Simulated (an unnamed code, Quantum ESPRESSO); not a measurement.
# BaTiO3 (001), cubic perovskite: biaxial strain and the free axis

A thin film takes the in-plane lattice of its substrate and is free along the normal. How do the free axis and the stress follow the misfit? The strained cell has c along the film normal; unstrained it is a = 3.9700 Å, b = 3.9700 Å, c = 3.9700 Å, α = 90.00°, β = 90.00°, γ = 90.00°, with 5 atoms. The symmetry of the cell is held, so distortions that would lower it, which this phase may prefer, aren't tested.

Calculated with the unnamed code, PBEsol, PAW files of the set soft_1, cutoff 600 eV, Fermi–Dirac smearing 0.02 eV, k-mesh 7×7×7, no spin polarisation, no spin-orbit coupling.

Relaxed positions at 0 %:

```
atom       x       y       z
  Ba  0.0000  0.0000  0.0000
  Ti  0.5000  0.5000  0.5000
   O  0.5000  0.5000  0.0000
   O  0.5000  0.0000  0.5000
   O  0.0000  0.5000  0.5000
```

| ε∥ (%) | a (Å) | c (Å) | ε⊥ (%) | σ (GPa, tension positive) |
| --- | --- | --- | --- | --- |
| −3 | 3.8509 | 4.0598 | 2.263 | −12.54 |
| −1 | 3.9303 | 3.9983 | 0.711 | −3.72 |
| 0 | 3.9700 | 3.9700 | 0.000 | 0.01 |
| 1 | 4.0097 | 3.9432 | −0.676 | 3.35 |
| 2 | 4.0494 | 3.9181 | −1.307 | 6.36 |
| 3 | 4.0891 | 3.8948 | −1.896 | 9.07 |

**Question.** A film of this kind shows the reflection with d = c/4 at 2θ = 99.795° (Cu Kα1, λ = 1.5406 Å). What are its in-plane strain and stress?

Least squares with y = y0 + y1 ε + y2 ε² (ε in %) gives ε⊥ = −0.002 + (−0.6933) ε + (0.0206) ε² and σ = 0.00 + (3.590) ε + (−0.194) ε² GPa. The linear terms put the ratio of free to applied strain at −0.693 and the biaxial modulus at 359 GPa.

Bragg's law gives c = 4λ/(2 sin θ) = 4.0283 Å, so ε⊥ = 1.468 %. Solving the quadratic for the root near zero gives ε∥ = −2.00 % and σ = −7.96 GPa. The run was made at −2 % and its stress is −7.89 GPa.

For a cubic crystal strained in (001), ε⊥/ε∥ = −R with R = 2C12/C11, the modulus is C11 + C12 − 2C12²/C11 = C11(1 + R/2 − R²/2), so C11 = 325 GPa and C12 = 112 GPa.

The negative ε² term means that the crystal stiffens in compression and softens in tension.

The same fit over all rows at other levels or in other programs gives the strain ratio = −0.707 with PBEsol (Quantum ESPRESSO, GBRV) and −0.695 with PBEsol (Quantum ESPRESSO, PseudoDojo).

Wall times in the study that this comes from, which may hold more runs than are used here (PBEsol, BaTiO3, 5 atoms, k-mesh 7×7×7), on shared hosts:

| program | run | cutoff | hardware | runs | wall time |
| --- | --- | --- | --- | --- | --- |
| unnamed code | cell relaxation | 600 eV | 3 threads of Intel Xeon at 2.80GHz (Skylake/Cascade Lake) | 1 | 8.4 s |
| unnamed code | cell relaxation and bands | 600 eV | 3 threads of Intel Xeon at 2.80GHz (Skylake/Cascade Lake) | 7 | 11 to 25 s each |

[Logs are printed without paths, hosts, clocks, repeated set-up lines and the standing remarks that a program may print on its own settings, such as how far it seeks lower states.]

[This study's Quantum ESPRESSO runs used version 7.5.]
